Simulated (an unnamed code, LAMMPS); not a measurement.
# Molecular dynamics of ionic liquid EMIM+ TFSI- with water on MgO(100) at 350 K (162 atoms), part 2 of 3

Wanted: a short trajectory of ionic liquid EMIM+ TFSI- with water on MgO(100) at 350 K (162 atoms) with its pair distributions.

unnamed code; Kohn-Sham DFT, PBEsol, PAW (set soft_2), plane waves.

The cell: 24 Mg, 40 O, 24 C, 9 N, 41 H, 6 S and 18 F. The network of contacts between molecules at the start is that of the classical potential that made the cell. The functional has no dispersion term. Only the Γ point is sampled, in a cell whose shortest periodic width is 8 Å.

So far. Step 3 (Single point at the start): The r.m.s. force component of 0.92 eV/Å sets the starting point.

## (4) Dynamics at 350 K

A Nosé–Hoover thermostat steers the temperature while disturbing the dynamics little. The time step is 0.5 fs, short enough for the stretching of bonds to hydrogen.

Input file input.yaml:

```yaml
crystal:
  lattice:
    - [8.42, 0.0, 0.0]
    - [0.0, 8.42, 0.0]
    - [0.0, 0.0, 26.48848]
  atoms:
    [... the 162 atom lines of step 3 ...]
kpoints:
  mp_grid: { grid: [1, 1, 1] }
hamiltonian:
  xc: pbesol
scf:
  occupations: { method: fixed }
output:
  forces: true
md:
  timestep: 0.5
  n_steps: 130
  ensemble: nvt_nose_hoover
  temperature: 350
  initial_velocities: maxwell_boltzmann
  seed: 3299
```

On the command line:

```bash
$ dft run input.yaml --threads 4 --pin off --max-ram 8192MiB --backend cpu --events-out ev --progress --plain --runs-dir out
```

Numbers of over 12 decimals in the logs are rounded to 6 here.

The log of the run:

```text
Warning: md: disabling space-group detection — thermal motion breaks the input geometry's symmetry, so no spatial operation reduces the k-mesh or symmetrises the density; time reversal is kept, so that k and −k are solved as one point where they differ and the mesh holds both, and exact exchange and, on two spinor components, a DFT+U term hold to it where the run has them: [...]
[...]
Crystal: 162 atoms, lattice volume = 1877.938 Å³
Basis set: ecut = 420 eV, 36669 PW (Γ), exchange–correlation on 120×120×360 points (8 copies of the dense FFT grid, shifted against one another)
Bands: 574, of which v1, the nominal top of the filled ones, is band 412 counted from 1 (411 counted from 0)
Symmetry: 1 space group operations
k-points: 1
[...]
SCF iter   1: F=—  HF=-98052.629301 eV  |F-HF|=—  |Δ(HF+E_count)|=         —  Δρ=1.00e-2  dr2=2.03e0  ethr=1.77e-3  ⟨swp⟩=5.0  Hψ=1853  notcnv=0  defer=158
[...]
SCF iter  11: F=-98051.972174 eV  HF=-98051.972174 eV  |F-HF|=7.07e-9  |Δ(HF+E_count)|=   4.95e-8  Δρ=1.99e-6  dr2=9.21e-8  ethr=1.21e-11  ⟨swp⟩=3.0  Hψ=2011  notcnv=0
SCF 1 converged in 11 iterations: F = -98051.972174 eV  dr2 = 9.21e-8
[...]
md step     0: t =     0.00 fs  T =   350.0 K  F+E_penalty+E_count = -98051.97217407 eV  E_kin = 7.283801 eV  conserved = -98044.68837313 eV  (11 SCF iters)
[... from here on, the SCF cycles and remarks between the steps are left out ...]
md step     1: t =     0.50 fs  T =   350.2 K  F+E_penalty+E_count = -98051.97772762 eV  E_kin = 7.288376 eV  conserved = -98044.68935178 eV  (9 SCF iters)
md step     2: t =     1.00 fs  T =   351.9 K  F+E_penalty+E_count = -98052.01504449 eV  E_kin = 7.324071 eV  conserved = -98044.69097306 eV  (9 SCF iters)
md step     3: t =     1.50 fs  T =   354.1 K  F+E_penalty+E_count = -98052.06010245 eV  E_kin = 7.368253 eV  conserved = -98044.69184691 eV  (9 SCF iters)
md step     4: t =     2.00 fs  T =   356.0 K  F+E_penalty+E_count = -98052.09911033 eV  E_kin = 7.407702 eV  conserved = -98044.69139868 eV  (9 SCF iters)
md step     5: t =     2.50 fs  T =   357.8 K  F+E_penalty+E_count = -98052.13683336 eV  E_kin = 7.446417 eV  conserved = -98044.69039330 eV  (5 SCF iters)
md step     6: t =     3.00 fs  T =   360.2 K  F+E_penalty+E_count = -98052.18597226 eV  E_kin = 7.495823 eV  conserved = -98044.69010469 eV  (4 SCF iters)
md step     7: t =     3.50 fs  T =   363.2 K  F+E_penalty+E_count = -98052.24934048 eV  E_kin = 7.558280 eV  conserved = -98044.69098257 eV  (4 SCF iters)
md step     8: t =     4.00 fs  T =   366.2 K  F+E_penalty+E_count = -98052.31343898 eV  E_kin = 7.621042 eV  conserved = -98044.69227237 eV  (4 SCF iters)
md step     9: t =     4.50 fs  T =   368.4 K  F+E_penalty+E_count = -98052.35890714 eV  E_kin = 7.665816 eV  conserved = -98044.69290109 eV  (4 SCF iters)
md step    10: t =     5.00 fs  T =   369.2 K  F+E_penalty+E_count = -98052.37585062 eV  E_kin = 7.683092 eV  conserved = -98044.69248263 eV  (9 SCF iters)
md step    11: t =     5.50 fs  T =   368.9 K  F+E_penalty+E_count = -98052.36979883 eV  E_kin = 7.677957 eV  conserved = -98044.69145979 eV  (5 SCF iters)
md step    12: t =     6.00 fs  T =   368.3 K  F+E_penalty+E_count = -98052.35566804 eV  E_kin = 7.664614 eV  conserved = -98044.69054478 eV  (4 SCF iters)
md step    13: t =     6.50 fs  T =   367.9 K  F+E_penalty+E_count = -98052.34733686 eV  E_kin = 7.656490 eV  conserved = -98044.69019033 eV  (4 SCF iters)
md step    14: t =     7.00 fs  T =   368.0 K  F+E_penalty+E_count = -98052.35060988 eV  E_kin = 7.659302 eV  conserved = -98044.69048395 eV  (4 SCF iters)
md step    15: t =     7.50 fs  T =   368.5 K  F+E_penalty+E_count = -98052.36156769 eV  E_kin = 7.669271 eV  conserved = -98044.69128592 eV  (4 SCF iters)
md step    16: t =     8.00 fs  T =   368.8 K  F+E_penalty+E_count = -98052.36867569 eV  E_kin = 7.675147 eV  conserved = -98044.69231061 eV  (4 SCF iters)
md step    17: t =     8.50 fs  T =   368.2 K  F+E_penalty+E_count = -98052.35735142 eV  E_kin = 7.662764 eV  conserved = -98044.69314192 eV  (4 SCF iters)
md step    18: t =     9.00 fs  T =   366.2 K  F+E_penalty+E_count = -98052.31640268 eV  E_kin = 7.621390 eV  conserved = -98044.69332057 eV  (4 SCF iters)
md step    19: t =     9.50 fs  T =   362.8 K  F+E_penalty+E_count = -98052.24476896 eV  E_kin = 7.550212 eV  conserved = -98044.69260264 eV  (4 SCF iters)
md step    20: t =    10.00 fs  T =   358.5 K  F+E_penalty+E_count = -98052.15460844 eV  E_kin = 7.461065 eV  conserved = -98044.69131543 eV  (9 SCF iters)
md step    21: t =    10.50 fs  T =   354.3 K  F+E_penalty+E_count = -98052.06587343 eV  E_kin = 7.373032 eV  conserved = -98044.69033366 eV  (5 SCF iters)
md step    22: t =    11.00 fs  T =   350.8 K  F+E_penalty+E_count = -98051.99341454 eV  E_kin = 7.300269 eV  conserved = -98044.69035694 eV  (4 SCF iters)
md step    23: t =    11.50 fs  T =   348.0 K  F+E_penalty+E_count = -98051.93706708 eV  E_kin = 7.242816 eV  conserved = -98044.69118319 eV  (4 SCF iters)
[...]
md step   123: t =    61.50 fs  T =   383.4 K  F+E_penalty+E_count = -98052.62687681 eV  E_kin = 7.978269 eV  conserved = -98044.69076415 eV  (5 SCF iters)
md step   124: t =    62.00 fs  T =   380.9 K  F+E_penalty+E_count = -98052.57415716 eV  E_kin = 7.926197 eV  conserved = -98044.69014200 eV  (4 SCF iters)
md step   125: t =    62.50 fs  T =   378.7 K  F+E_penalty+E_count = -98052.52771300 eV  E_kin = 7.880730 eV  conserved = -98044.68915485 eV  (4 SCF iters)
md step   126: t =    63.00 fs  T =   377.6 K  F+E_penalty+E_count = -98052.50488699 eV  E_kin = 7.858982 eV  conserved = -98044.68803380 eV  (4 SCF iters)
md step   127: t =    63.50 fs  T =   378.6 K  F+E_penalty+E_count = -98052.52401305 eV  E_kin = 7.878559 eV  conserved = -98044.68750851 eV  (4 SCF iters)
md step   128: t =    64.00 fs  T =   381.9 K  F+E_penalty+E_count = -98052.59351521 eV  E_kin = 7.947231 eV  conserved = -98044.68823205 eV  (5 SCF iters)
md step   129: t =    64.50 fs  T =   387.0 K  F+E_penalty+E_count = -98052.70249766 eV  E_kin = 8.054150 eV  conserved = -98044.69014861 eV  (5 SCF iters)
md step   130: t =    65.00 fs  T =   392.6 K  F+E_penalty+E_count = -98052.82171351 eV  E_kin = 8.170851 eV  conserved = -98044.69247241 eV  (9 SCF iters)
SCF converged after 9 iterations
Free energy (F): -98052.821714 eV
[...]
Internal energy: -98052.821714 eV  (E = F + TS)
E sigma→0 (E₀):  -98052.821714 eV
Fermi energy:    2.669884 eV
[...]
--- Forces (eV/Å), atoms counted from 1 ---
  atom   1  Mg     0.24860644    -0.19909684    -0.26697253
  atom   2  O     -0.28793608     0.15704597    -0.43696124
  atom   3  Mg    -0.10079381     0.33682246    -0.05700214
  atom   4  O      0.46939944    -0.33900032    -0.00416774
  atom   5  Mg     0.06270380    -0.05237403    -0.67401935
  atom   6  O      0.21040298     0.14743203     0.35144432
  atom   7  Mg    -0.14948691     0.25209269     1.18889175
  atom   8  O     -0.08194879    -0.67140295    -0.14837762
  atom   9  Mg    -0.32251503     0.32070393    -0.42735796
  atom  10  O      0.30326564     0.14552554    -0.16095377
  atom  11  Mg    -0.13430723     0.55999078    -0.31086217
  atom  12  O     -0.19068442     0.35196626     0.42948915
  atom  13  Mg    -0.29985632    -0.24152450     0.72019628
  atom  14  O      1.01304937    -0.25023779    -0.12522112
[...]
atom 161  H      0.42786205     0.28568371     0.16678400
  atom 162  H      0.29798750    -0.05258012    -0.95954022
  max |Σ_I F_I| component: 1.20e-4 eV/Å
--- MD trajectory: 130 steps, t = 0.0 → 65.0 fs ---
  final state: T = 392.6 K   F+E_penalty+E_count = -98052.82171351 eV   E_kin = 8.170851 eV
  conserved energy: peak-to-peak 8.230e-3 eV (5.081e-5 eV/atom) over 65.0 fs
```

It took 31 min on 4 threads of Arm Neoverse V2, shared host; peak memory 2.9 GiB.

The program notes that it switched symmetry off.

Rows from the run:

```
time (fs)  T (K)  potential (meV/atom)  conserved (meV/atom)
      0.0    350                   0.0                  0.00
      4.5    368                  -2.4                 -0.03
      8.5    368                  -2.4                 -0.03
     13.0    339                   1.3                 -0.02
     17.5    334                   2.0                 -0.01
     21.5    331                   2.3                 -0.02
     26.0    308                   5.3                 -0.01
     30.5    314                   4.6                 -0.01
     34.5    346                   0.6                 -0.03
     39.0    342                   1.1                 -0.01
     43.5    370                  -2.5                 -0.03
     47.5    371                  -2.5                 -0.01
     52.0    359                  -0.9                  0.01
     56.5    381                  -3.7                 -0.01
     60.5    387                  -4.5                 -0.02
     65.0    393                  -5.2                 -0.03
```

Mean square displacement from the first frame to the last: Mg 0.017 Å², O 0.063 Å², C 0.089 Å², N 0.063 Å², H 0.34 Å², S 0.042 Å², F 0.064 Å².

Mean square displacement against time lag:

```
time lag (fs)   C (Å²)   F (Å²)   H (Å²)  Mg (Å²)   N (Å²)   O (Å²)   S (Å²)
          0.5   2.1e-5   1.2e-5   2.6e-4   5.6e-6   2.1e-5   1.2e-5   8.9e-6
          1.5   1.8e-4   1.1e-4  0.00233   5.0e-5   1.8e-4   1.1e-4   8.0e-5
          3.0   7.2e-4   4.2e-4  0.00872   2.0e-4   7.3e-4   4.3e-4   3.2e-4
          4.5  0.00157   9.4e-4   0.0177   4.3e-4  0.00161   9.4e-4   7.1e-4
          5.5  0.00227  0.00139   0.0245   6.4e-4  0.00236  0.00139  0.00104
          7.0  0.00349  0.00221   0.0348  0.00101  0.00369  0.00222  0.00163
          8.5  0.00485  0.00318   0.0453  0.00146  0.00522  0.00320  0.00232
          9.5  0.00580  0.00391   0.0524  0.00179  0.00632  0.00394  0.00282
         11.0  0.00728  0.00510   0.0635  0.00234  0.00807  0.00516  0.00360
         12.5  0.00877  0.00639   0.0746  0.00295  0.00989  0.00649  0.00441
         13.5  0.00974  0.00729   0.0818  0.00338   0.0111  0.00744  0.00495
         15.0   0.0111  0.00869   0.0912  0.00405   0.0130  0.00893  0.00574
         16.5   0.0125   0.0102   0.0984  0.00475   0.0149   0.0105  0.00650
         17.5   0.0133   0.0111    0.102  0.00522   0.0161   0.0116  0.00699
         19.0   0.0145   0.0127    0.106  0.00596   0.0180   0.0132  0.00769
         20.5   0.0156   0.0142    0.110  0.00670   0.0199   0.0149  0.00835
         21.5   0.0164   0.0152    0.113  0.00719   0.0212   0.0161  0.00878
         23.0   0.0176   0.0168    0.119  0.00794   0.0231   0.0179  0.00940
         24.5   0.0189   0.0184    0.125  0.00867   0.0251   0.0196   0.0100
         25.5   0.0199   0.0195    0.131  0.00915   0.0264   0.0208   0.0105
         27.0   0.0213   0.0210    0.138  0.00985   0.0285   0.0226   0.0112
         28.5   0.0229   0.0226    0.146   0.0105   0.0306   0.0244   0.0119
         29.5   0.0240   0.0237    0.151   0.0110   0.0321   0.0256   0.0124
         31.0   0.0258   0.0252    0.158   0.0116   0.0343   0.0274   0.0133
         32.5   0.0277   0.0268    0.166   0.0122   0.0366   0.0292   0.0142
```

The drift taken off is the plain mean over atoms, not the centre of mass, so with hydrogen in the cell the heavy atoms' values at short lags are too large.

Over the second half of 65 fs the temperature averages 366 K, rising from about 343 to 383 K (means over the first and last quarter of that half). The conserved energy stays within 0.051 meV/atom, peak to peak. From first frame to last H has the largest mean square displacement, 0.34 Å² at the end; the farthest move is 1.04 Å. The count of bonds goes from 239 in the first frame to 239 in the last, by one set of cutoffs: 1 pairs passed out of them and 1 came within. The run spans 0.07 ps, too short for its means to be equilibrium values.

## (5) Local order late in the run

The g(r) is a mean over the second half; what follows it is taken at the last frame.

Bonds before and after, by the cutoffs listed below:

```
pair  bonds before  bonds after  mean before (Å)  mean after (Å)  spread before (Å)  spread after (Å)
 H-O             8            7            1.000           1.003              0.000             0.031
 H-C            33           33            1.094           1.095              0.036             0.031
O-Mg           132          133            2.116           2.121              0.069             0.079
 O-S            12           12            1.438           1.436              0.021             0.026
 C-C             6            6            1.443           1.438              0.041             0.064
 C-F            18           18            1.367           1.345              0.020             0.038
 C-N            18           18            1.381           1.399              0.052             0.068
 C-S             6            6            1.844           1.853              0.027             0.019
 N-S             6            6            1.561           1.648              0.023             0.026
```

Density 1.96 g/cm³, 11.59 Å³ an atom.

Mean of 15 frames. g(r), total and by pair (bins of 0.2 Å):

```
r (Å)  total   H-H   H-O    H-C  H-Mg   H-F   H-N
 0.90   0.28  0.00  2.28   0.00  0.00  0.00  0.00
 1.10   1.71  0.00  1.25  20.80  0.00  0.00  0.00
 1.30   1.04  0.00  0.14   0.00  0.00  0.00  0.00
 1.50   0.74  0.76  0.33   0.00  0.00  0.00  0.00
 1.70   0.35  4.21  0.08   0.00  0.00  0.00  0.00
 1.90   0.35  2.25  0.20   0.00  0.08  0.02  1.25
 2.10   2.22  0.93  0.31   1.93  0.21  0.33  9.25
 2.30   0.70  1.59  0.38   1.44  0.11  0.86  1.75
 2.50   0.74  1.92  0.75   0.75  0.26  0.50  0.47
 2.70   0.71  1.53  0.91   0.94  0.50  0.62  0.33
 2.90   1.46  1.19  0.79   1.32  0.49  1.12  0.65
 3.10   1.33  1.47  0.73   1.22  0.55  0.96  0.60
 3.30   0.80  1.02  0.84   2.21  0.33  1.02  1.58
 3.50   0.86  1.18  0.79   1.13  0.54  1.40  0.62
 3.70   1.08  0.91  0.70   0.84  0.39  1.20  0.70
 3.90   0.71  1.51  0.78   1.21  0.38  0.83  1.02
 4.10   0.81  1.05  0.77   1.39  0.24  1.07  1.43
 4.30   1.01  1.29  0.94   1.27  0.55  1.22  1.61
 4.50   0.83  0.98  0.81   1.08  0.65  1.44  1.34
 4.70   1.50  1.03  0.75   0.94  0.82  1.14  0.95
 4.90   0.94  0.95  0.78   0.89  0.70  1.08  1.16
 5.10   1.21  1.14  0.96   0.93  0.68  1.38  1.19
 5.30   1.07  0.94  0.89   1.04  0.71  1.41  1.34
 5.50   0.82  0.82  0.81   1.23  0.74  1.17  1.20
 5.70   0.78  0.95  0.87   1.06  0.76  1.31  1.08
 5.90   1.01  1.02  1.02   1.05  0.76  1.35  1.07
 6.10   0.92  1.06  0.95   1.00  0.72  1.24  0.90
 6.30   1.21  1.08  0.96   0.99  0.79  1.00  0.95
```

Bonds by pair of elements; cutoffs follow the first minimum of g(r), held within bounds set by covalent radii, and pairs that aren't listed don't count as bonded (cutoffs were set anew for this text, so counts can differ from the run's own analysis):

```
pair A-B  cutoff (Å)  bonds  mean length (Å)  spread (Å)  shortest (Å)  B about A  A about B
     H-O        1.21      7             1.00       0.031         0.967      0.171      0.175
     H-C        1.34     33             1.09       0.031          1.03      0.805       1.38
    O-Mg        2.75    133             2.12       0.079          1.98       3.33       5.54
     O-S        1.88     12             1.44       0.026          1.37        0.3          2
     C-C        1.85      6             1.44       0.064          1.34        0.5        0.5
     C-F        1.62     18             1.34       0.038          1.28       0.75          1
     C-N        1.79     18             1.40       0.068          1.31       0.75          2
     C-S        2.21      6             1.85       0.019          1.81       0.25          1
     N-S        2.08      6             1.65       0.026          1.61      0.667          1
```

How many atoms have how many bonded neighbours:

```
element   mean  0   1  2  3   4   5   6
      C   3.62  0   0  0  9  15   0   0
      F      1  0  18  0  0   0   0   0
      H  0.976  1  40  0  0   0   0   0
     Mg   5.54  0   0  0  0   0  11  13
      N   2.67  0   0  3  6   0   0   0
      O    3.8  0  10  4  2   0  16   8
      S      4  0   0  0  0   6   0   0
```

Bond angles (no mean is given where the spread exceeds 20°):

```
  angle  count  mean (°)  spread (°)
 O-Mg-O    305         -           -
Mg-O-Mg    280         -           -
  H-C-N     27       114         9.3
  C-C-H     21       119        11.7
  H-C-H     21       109         7.1
```

Bond length by coordination (bonds to H left out):

```
element  coordination  atoms  mean bond length (Å)
      C             3      9                  1.36
      C             4     15                  1.48
     Mg             5     11                  2.11
     Mg             6     13                  2.13
      N             2      3                  1.65
      N             3      6                  1.40
      O             1     10                  1.44
      O             2      3                  1.92
      O             3      2                  2.21
      O             5     16                  2.12
      O             6      8                  2.12
```

Rings of the network by King's shortest-path rule, up to 12 atoms, one path for each pair of neighbours; H, halogens, alkali and alkaline-earth atoms are left out, and the last column divides by all other atoms, bonded or not:

```
ring size (atoms)  rings  per network atom
                5      3             0.038
```

With the cutoffs above, 62 % of C atoms have 4, all F atoms have 1, 98 % of H atoms have 1 and 54 % of Mg atoms have 6 bonded neighbours. All rings counted have 5 atoms.

[end of part 2 of 3]

[Logs are printed without paths, hosts, clocks, repeated set-up lines and the standing remarks that a program may print on its own settings, such as how far it seeks lower states.]

[Hosts, paths, dates, database ids (printed as entryN), source tags and the programs' standing remarks are cut or masked in the printed files.]
